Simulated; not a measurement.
## Band gap of PbO (honeycomb monolayer) from density functionals to GW

Which level of theory is worth its cost for the gap of PbO (honeycomb monolayer)?

Main program and level: unnamed code; density functionals, hybrids and G0W0, plane waves, PAW.

## 1. Starting point

The cell holds 2 atoms: 1 Pb and 1 O. Its edges and angles: a = 3.617 Å, b = 3.617 Å, c = 25.000 Å, α = 90.0°, β = 90.0°, γ = 120.0°. Vacuum lies along c.

The structure was relaxed with PBE. The runs that relaxed it are not among those shown. Spin-orbit coupling is left out unless a step names it. The default PAW set here is soft_2. Its files were made with PBE. The Coulomb interaction is cut off across the vacuum.

## 2. PBE on the 6×6×1 mesh

The cheap functional maps the bands first; the places of the edges decide which points the dearer methods must see.

This step: DFT, PBE, plane waves, PAW.

File input.yaml:

```yaml
crystal:
  lattice:
    - [3.616875005, 0.0, 0.0]
    - [-1.8084375025, 3.1323056367, 0.0]
    - [0.0, 0.0, 25.0]
  atoms:
    - { symbol: Pb, position: [0.3333333333, 0.6666666667, 0.4816239087] }
    - { symbol: O, position: [0.6666666667, 0.3333333333, 0.5183760913] }
  periodic: [true, true, false]
kpoints:
  mp_grid: { grid: [6, 6, 1] }
  band_path:
    path:
      - [0, 0, 0]
      - [0.5, 0, 0]
      - [0.3333333333333, 0.3333333333333, 0]
      - [0, 0, 0]
    npoints: 10
hamiltonian:
  xc: pbe
scf:
  occupations: { method: fermi_dirac, width: 0.02 }
  n_extra_bands: 4
output:
  eigenvalues: true
  forces: true
  stress: true
  write_density: true
  write_potential: true
  elf: true
  volumetric_format: npy
```

The run is started by

```
$ dft run input.yaml --threads 4 --pin off --max-ram 13824MiB --backend cpu --events-out ev --progress --plain --runs-dir out
```

Numbers of over 12 decimals in the logs are rounded to 6 here.

What it wrote:

```text
scf.n_extra_bands = 4 over 10 filled bands (N_el = 20.0): the run solves 14 bands
Engine: dft, aarch64-unknown-linux-gnu
Pseudopotentials: kind: paw
Pseudopotential: Pb, paw, valence charge 14, recommended cutoff 420 eV (normal), Pb.paw
Pseudopotential: O, paw, valence charge 6, recommended cutoff 420 eV (normal), O.paw
Functional definition: PBE
  parameter kappa = 0.804
  parameter beta = 0.066725
  exchange = pbe_x(kappa = kappa, mu = beta*pi^2/3)
  correlation = pbe_c(beta = beta)
Crystal: 2 atoms, lattice volume = 283.229 Å³
Basis set: ecut = 420 eV, 5507 PW (Γ), exchange–correlation on 50×50×360 points (8 copies of the dense FFT grid, shifted against one another)
Bands: 14, of which v1, the nominal top of the filled ones, is band 10 counted from 1 (9 counted from 0)
Symmetry: 6 space group operations
Space group: P3m1 (ITA 156), of the structure as read, at distance tolerance 6.6e-5 Å
k-points: 7 of 36 (time reversal used)
Non-local potential: Pb, projectors of the file, l = 0: 2, l = 1: 2, l = 2: 2, l = 3: 2
Non-local potential: O, projectors of the file, l = 0: 2, l = 1: 2, l = 2: 1
PAW form: soft (Blöchl's): semilocal exchange-correlation on the pseudo side does not see the compensation charge
PAW one-centre angular grid: Pb, 590 points (default); XC on 64 Gauss nodes
PAW one-centre angular grid: O, 110 points (default); XC on 64 Gauss nodes
Initial density: superposition of atomic densities (neutral atoms: chi_scale 0, normalization atom), corrected by the library's trained network
Initial wavefunctions: pseudopotential atomic-orbital guess
Functional: x = pbe(κ = 0.804, μ = 0.219515), c = pbe(β = 0.066725)
SCF iter   1: F=—  HF=-12472.898325 eV  |F-HF|=—  |Δ(HF+E_count)|=         —  Δρ=2.02e-3  dr2=1.72e-2  ethr=1.77e-3  ⟨swp⟩=10.7  Hψ=884  notcnv=0
preconditioner: auto → none  [insulator: Δε(μ)=1.837 eV  Ē_g=15.703 eV  σ=0.020 eV  W_gap=1.00  n_scr=12 (ndim 8)  ℏωp=9.9 eV  f_vac=0.801  D(μ)=0.00/eV (n_scr^D=0)  ε∞_Penn≈1.4]
SCF iter   2: F=—  HF=-12472.905187 eV  |F-HF|=—  |Δ(HF+E_count)|=   6.86e-3  Δρ=2.94e-3  dr2=5.52e-2  ethr=8.60e-5  ⟨swp⟩=3.9  Hψ=314  notcnv=0
SCF iter   3: F=—  HF=-12472.898287 eV  |F-HF|=—  |Δ(HF+E_count)|=   6.90e-3  Δρ=1.13e-3  dr2=4.74e-3  ethr=8.60e-5  ⟨swp⟩=4.9  Hψ=263  notcnv=0
SCF iter   4: F=—  HF=-12472.897920 eV  |F-HF|=—  |Δ(HF+E_count)|=   3.68e-4  Δρ=2.48e-4  dr2=1.70e-4  ethr=2.37e-5  ⟨swp⟩=3.9  Hψ=218  notcnv=0
SCF iter   5: F=—  HF=-12472.897975 eV  |F-HF|=—  |Δ(HF+E_count)|=   5.47e-5  Δρ=4.58e-5  dr2=8.36e-6  ethr=8.51e-7  ⟨swp⟩=3.1  Hψ=219  notcnv=0
SCF iter   6: F=—  HF=-12472.898003 eV  |F-HF|=—  |Δ(HF+E_count)|=   2.83e-5  Δρ=1.86e-5  dr2=6.62e-7  ethr=4.18e-8  ⟨swp⟩=3.7  Hψ=232  notcnv=0
SCF iter   7: F=-12472.898006 eV  HF=-12472.898006 eV  |F-HF|=7.57e-8  |Δ(HF+E_count)|=   2.77e-6  Δρ=4.13e-6  dr2=3.44e-8  ethr=5.00e-10  ⟨swp⟩=21.0  Hψ=1082  notcnv=0
SCF 1 converged in 7 iterations: F = -12472.898006 eV  dr2 = 3.44e-8
[...]
NSCF: frozen V_eff on 31 k-points
WARN: The output density's exchange-correlation potential varies sharply where the density is thin. Do not read a vacuum level from v_tot or v_xc, or from such a field of the output density. On a cell that repeats whose density bears no net charge and no dipole along the vacuum's axis use v_es (v_loc + v_h of the components); under efield.dipole_correction with no amplitude use v_es + v_field, which holds any externa [...]
SCF converged after 7 iterations
Free energy (F): -12472.898006 eV
Harris-Foulkes:  -12472.898006 eV  (|F-HF|=7.57e-8)
Internal energy: -12472.898006 eV  (E = F + TS)
E sigma→0 (E₀):  -12472.898006 eV
Fermi energy:    -4.884224 eV
--- Per-component energies (eV) ---
  E_band       = -325.311967
  E_kinetic    = 461.628689
  E_local      = -18949.163010  (includes V_loc(G=0)·N_el)
  E_nonlocal   = 398.739683
  E_hartree    = 9179.566951
  E_xc         = -293.509401
  E_vxc        = -225.112268  (∫ρ·V_xc dr)
  E_paw        = -10563.696834  (= ΣΔE_a)
  E_vpaw       = -370.536836  (= ΣTr[D̂ρ^β])
  E_aug_tail   = 0.002389  (compensation charges beyond the density's cutoff)
  E_ewald      = 7293.533528
  E_smearing   = -0.000000  (= −TS)
  E_closure    = 0.000000  (closes the sum)
  Σ components = -12472.898006   (vs F -12472.898006, Δ=0.00e0)
--- Forces (eV/Å), atoms counted from 1 ---
  atom   1  Pb     0.00000000    -0.00000000    -0.00233737
  atom   2  O      0.00000000     0.00000000     0.00221918
  max |Σ_I F_I| component: 1.18e-4 eV/Å
--- 2D stress c σ (N/m, compression-positive) ---
        0.031594      -0.000000       0.000000
       -0.000000       0.031594       0.000000
        0.000000       0.000000       0.000000
  P = ½ c Tr σ = 0.0316 N/m
--- Band table (eV; the first three rows and the last of 7) ---
  k-point 0: bands = [... 6 lower, -12.3097, -7.0755, -7.0755, -6.2554, -4.0207, -1.3580 (-1.4094°), -0.3831, 0.8646]
  k-point 1: bands = [... 6 lower, -12.3000, -7.7425, -7.2822, -5.9275, -3.3119, -0.9473 (-0.9928°), -0.1348, 0.1942]
  k-point 2: bands = [... 6 lower, -12.4908, -8.1309, -7.6865, -5.8231, -2.7366, -1.3827 (-1.3826°), 0.3376, 1.2564]
  k-point 6: bands = [... 6 lower, -12.6252, -9.1172, -7.3230, -5.9054, -2.0634, -1.1761, -0.2710, 2.8095]
  ° read free of the cell's end (the report's vacuum.weakly_bound_levels)
```

Elapsed: 2.6 s, on 4 threads of Arm Neoverse V1, shared host; peak memory 0.49 GiB.

Reading the cycles: dr2 is the Hartree energy of the density residual (eV), the measure of convergence; HF is the Harris–Foulkes estimate of the energy, which meets the free energy F at convergence.

Numbers from this step:

```
filled bands                    : 10
gap                             : 1.764 eV
valence top at                  : k = (0.200, 0.200, 0.000)
conduction bottom at            : Γ
least direct gap                : 2.235 eV
cell height                     : 25 Å
thickness between outer atoms   : 0.9188 Å
ionisation potential (top face) : 7.109 eV
electron affinity (top face)    : 5.345 eV
```

The gap is indirect, with the least direct gap 0.47 eV higher.

## 3. PBE+SOC on the 9×9×1 mesh

Spin-orbit coupling can split or shift the edges; a non-collinear run measures by how much.

This step: DFT, PBE with spin-orbit coupling, plane waves, PAW.

Changes to input.yaml since step 2:

```diff
@@ -10,3 +10,3 @@
 kpoints:
-  mp_grid: { grid: [6, 6, 1] }
+  mp_grid: { grid: [9, 9, 1] }
   band_path:
@@ -21,4 +21,7 @@
 scf:
-  occupations: { method: fermi_dirac, width: 0.02 }
-  n_extra_bands: 4
+  occupations: { method: fixed }
+  n_extra_bands: 8
+magnetization:
+  noncollinear: true
+  spin_orbit: true
 output:
```

What it wrote:

```text
[...]
non-collinear run that drives no moment, with spin-orbit: no starting moment large enough to seed its density (crystal.atoms[].spin), no starting occupations that ask for one, no magnetisation constraint and no magnetic field, so the semilocal B_xc is pinned to zero
Crystal: 2 atoms, lattice volume = 283.229 Å³
Basis set: ecut = 420 eV, 5507 PW (Γ), exchange–correlation on 50×50×360 points (8 copies of the dense FFT grid, shifted against one another)
Bands: 28, of which v1, the nominal top of the filled ones, is band 20 counted from 1 (19 counted from 0)
Symmetry: 6 space group operations + 6 with time reversal
[...]
k-points: 12 of 81 (time reversal used)
Projection manifold: j_resolved (fully-relativistic pseudo-atomic orbitals)
[...]
--- Forces (eV/Å), atoms counted from 1 ---
  atom   1  Pb     0.00000000    -0.00000000    -0.04653486
  atom   2  O      0.00000000     0.00000000     0.04653887
  max |Σ_I F_I| component: 4.01e-6 eV/Å
--- 2D stress c σ (N/m, compression-positive) ---
       -0.079726      -0.000000      -0.000000
       -0.000000      -0.079726       0.000000
        0.000000       0.000000       0.000000
  P = ½ c Tr σ = -0.0797 N/m
--- Band table (eV; the first three rows and the last of 12) ---
  k-point 0: bands = [... 16 lower, -7.1140, -7.1140, -6.3131, -6.3131, -4.1051, -4.1051, -1.3457 (-1.3837°), -1.3457 (-1.3837°), ... 4 higher]
  k-point 1: bands = [... 16 lower, -7.2679, -7.2248, -6.1067, -6.0968, -3.8464, -3.6924, -1.2022 (-1.2302°), -1.1466 (-1.1866°), ... 4 higher]
  k-point 2: bands = [... 16 lower, -7.5162, -7.4585, -5.9142, -5.9006, -3.1330, -2.9548, -1.3121 (-1.3123°), -0.8394 (-0.8433°), ... 4 higher]
  k-point 11: bands = [... 16 lower, -7.5259, -7.3106, -5.9539, -5.9337, -2.3501, -1.8632, -1.7870, -0.8469, ... 4 higher]
  ° read free of the cell's end (the report's vacuum.weakly_bound_levels)
[key lines of the parts left out:]
SCF converged after 10 iterations
Magnetization: |M| = 0.0000 μB,  M = (+0.0000, +0.0000, +0.0000) μB
Free energy (F): -12511.396153 eV
Fermi energy:    -5.839594 eV
```

Wall time 24 s (4 threads); peak memory 1.1 GiB; 90 s of CPU time.

This step gave:

| Item | Value |
| --- | --- |
| filled bands | 20 |
| gap | 1.723 eV |
| valence top at | k = (0.200, 0.200, 0.000) |
| conduction bottom at | Γ |
| least direct gap | 2.173 eV |
| cell height | 25 Å |
| thickness between outer atoms | 0.9188 Å |
| ionisation potential (top face) | 7.096 eV |
| electron affinity (top face) | 5.372 eV |

The gap stands −0.04 eV against PBE.

## 4. r2SCAN on the 9×9×1 mesh

The meta-GGA depends on the orbitals through the kinetic-energy density, which usually opens the gap somewhat.

This step: DFT, r2SCAN, plane waves, PAW.

File input.yaml:

```yaml
crystal:
  lattice:
    - [3.616875005, 0.0, 0.0]
    - [-1.8084375025, 3.1323056367, 0.0]
    - [0.0, 0.0, 25.0]
  atoms:
    - { symbol: Pb, position: [0.3333333333, 0.6666666667, 0.4816239087] }
    - { symbol: O, position: [0.6666666667, 0.3333333333, 0.5183760913] }
  periodic: [true, true, false]
kpoints:
  mp_grid: { grid: [9, 9, 1] }
  band_path:
    path:
      - [0.0, 0.0, 0.0]
      - [0.5, 0.0, 0.0]
      - [0.3333333333, 0.3333333333, 0.0]
      - [0.2, 0.2, 0.0]
    npoints: 1
hamiltonian:
  xc: r2scan
scf:
  occupations: { method: fixed }
  n_extra_bands: 4
output:
  eigenvalues: true
  forces: true
  stress: true
```

What it wrote:

```text
[...]
Crystal: 2 atoms, lattice volume = 283.229 Å³
Basis set: ecut = 500 eV, 7303 PW (Γ), exchange–correlation on 108×108×768 points (64 copies of the dense FFT grid, shifted against one another)
Bands: 14, of which v1, the nominal top of the filled ones, is band 10 counted from 1 (9 counted from 0)
Symmetry: 6 space group operations
[...]
k-point 0: bands = [... 6 lower, -12.7187, -7.3942, -7.3942, -6.5346, -3.9251, -1.1585, -0.2062, 1.1670]
  k-point 1: bands = [... 6 lower, -12.7018, -7.7814, -7.4928, -6.3309, -3.5637, -0.9686, -0.0299, 1.0350]
  k-point 2: bands = [... 6 lower, -12.7178, -8.2853, -7.7391, -6.1407, -2.7652, -0.7305 (-0.7359°), -0.3203, 0.5829]
  k-point 11: bands = [... 6 lower, -12.9819, -9.4384, -7.6619, -6.1789, -1.9378, -1.0033, -0.0542, 3.2111]
  ° read free of the cell's end (the report's vacuum.weakly_bound_levels)
[key lines of the parts left out:]
SCF converged after 8 iterations
Free energy (F): -12488.474635 eV
Fermi energy:    -6.083131 eV
P = ½ c Tr σ = -1.3616 N/m
```

Wall time 6.4 s (4 threads); peak memory 0.96 GiB; 23 s of CPU time.

Numbers from this step:

```
gap                             : 2.148 eV
valence top at                  : k = (0.200, 0.200, 0.000)
conduction bottom at            : Γ
least direct gap                : 2.609 eV
ionisation potential (top face) : 7.431 eV
electron affinity (top face)    : 5.282 eV
```

The gap stands +0.38 eV against PBE.

## 5. HSE06 on the 6×6×1 mesh

HSE06 mixes in a quarter of exact exchange at short range. Exchange couples all pairs of k points, which makes a full band path dear, so levels are read on the mesh and at chosen points.

This step: DFT, HSE06, plane waves, PAW.

Changes to input.yaml since step 4:

```diff
@@ -10,3 +10,3 @@
 kpoints:
-  mp_grid: { grid: [9, 9, 1] }
+  mp_grid: { grid: [6, 6, 1] }
   band_path:
@@ -19,3 +19,3 @@
 hamiltonian:
-  xc: r2scan
+  xc: hse06
 scf:
@@ -23,5 +23,4 @@
   n_extra_bands: 4
+  convergence: { dr2_threshold: 1.0e-10 }
 output:
   eigenvalues: true
-  forces: true
-  stress: true
```

What it wrote:

```text
[...]
davidson cushion auto → on  (no smearing: the cushion is to keep the highest requested band from converging to the state above it; pin scf.eigensolver.cushion to override)
Crystal: 2 atoms, lattice volume = 283.229 Å³
Basis set: ecut = 420 eV, 5507 PW (Γ)
Bands: 14, of which v1, the nominal top of the filled ones, is band 10 counted from 1 (9 counted from 0)
Symmetry: 6 space group operations
[...]
k-points: 7 of 36 (time reversal used)
[...]
--- Band table (eV; the first three rows and the last of 7) ---
  k-point 0: bands = [... 6 lower, -13.3609, -8.0046, -8.0046, -7.1613, -3.8513, -1.3721, -0.4223, 1.0055]
  k-point 1: bands = [... 6 lower, -13.3468, -8.7357, -8.2280, -6.7897, -3.0936, -0.9420, -0.0539, 0.4892]
  k-point 2: bands = [... 6 lower, -13.5642, -9.1733, -8.6629, -6.6040, -2.4829, -1.0747, 0.3833, 1.2682]
  k-point 6: bands = [... 6 lower, -13.7065, -10.1574, -8.4668, -6.4980, -1.8172, -0.8801, 0.2770, 2.9906]
  the weakly bound empty levels are not read free of the cell's end (exact_exchange)
[key lines of the parts left out:]
Free energy (F): -12476.029516 eV
Fermi energy:    -6.498029 eV
```

Elapsed: 61 s, on 4 threads; peak memory 1.6 GiB; 3.8 min of CPU time.

Numbers from this step:

- gap: 2.647 eV
- valence top at: K
- conduction bottom at: Γ
- least direct gap: 3.310 eV
- ionisation potential (top face): 7.917 eV
- electron affinity (top face): 5.271 eV

The gap stands +0.88 eV against PBE, and the valence top moves to (0.333, 0.333, 0.000).

## 6. PBE0 on the 6×6×1 mesh

PBE0 differs from HSE06 by long-range exchange, so the pair shows what that tail is worth.

This step: DFT, PBE0, plane waves, PAW.

Changes to input.yaml since step 5:

```diff
@@ -19,3 +19,3 @@
 hamiltonian:
-  xc: hse06
+  xc: pbe0
 scf:
@@ -23,3 +23,2 @@
   n_extra_bands: 4
-  convergence: { dr2_threshold: 1.0e-10 }
 output:
```

What it wrote:

```text
[...]
Crystal: 2 atoms, lattice volume = 283.229 Å³
Basis set: ecut = 420 eV, 5507 PW (Γ)
Bands: 14, of which v1, the nominal top of the filled ones, is band 10 counted from 1 (9 counted from 0)
Symmetry: 6 space group operations
[...]
k-points: 7 of 36 (time reversal used)
[...]
SCF iter   1: F=—  HF=-12472.900370 eV  |F-HF|=—  |Δ(HF+E_count)|=         —  Δρ=2.07e-3  dr2=1.84e-2  ethr=1.77e-3  ⟨swp⟩=16.3  Hψ=585  notcnv=0
[...]
--- Band table (eV; the first three rows and the last of 7) ---
  k-point 0: bands = [... 6 lower, -13.7818, -8.3907, -8.3907, -7.5655, -3.5235, -1.2560, -0.2936, 1.1770]
  k-point 1: bands = [... 6 lower, -13.7667, -9.1372, -8.6159, -7.1846, -2.7570, -0.8207, 0.0982, 0.8080]
  k-point 2: bands = [... 6 lower, -13.9827, -9.5824, -9.0538, -6.9898, -2.1441, -0.7328, 0.5082, 1.4160]
  k-point 6: bands = [... 6 lower, -14.1237, -10.5721, -8.8703, -6.8677, -1.4711, -0.5309, 0.6528, 3.2625]
  the weakly bound empty levels are not read free of the cell's end (exact_exchange)
[key lines of the parts left out:]
Free energy (F): -12473.075735 eV
Fermi energy:    -6.867724 eV
```

Wall time 58 s (4 threads); peak memory 1.6 GiB; 3.7 min of CPU time.

Numbers from this step:

```
gap                             : 3.344 eV
valence top at                  : K
conduction bottom at            : Γ
least direct gap                : 4.042 eV
ionisation potential (top face) : 8.292 eV
electron affinity (top face)    : 4.948 eV
```

The gap stands +1.58 eV against PBE, and the valence top moves to (0.333, 0.333, 0.000).

(Part 1 of 2 ends here.)

[Paths, hosts, dates, memory and timing lines, banners, echoed tables and standing remarks are left out of the program output.]

[Logs are printed without paths, hosts, clocks, repeated set-up lines and the standing remarks that a program may print on its own settings, such as how far it seeks lower states.]

[Runs of the session that timed out or met a known fault of the program may be left out.]

[Cells called generated may have been cut or substituted from an entry of the Crystallography Open Database or the Materials Project.]

[Hosts, paths, dates, database ids (printed as entryN), source tags and the programs' standing remarks are cut or masked in the printed files.]
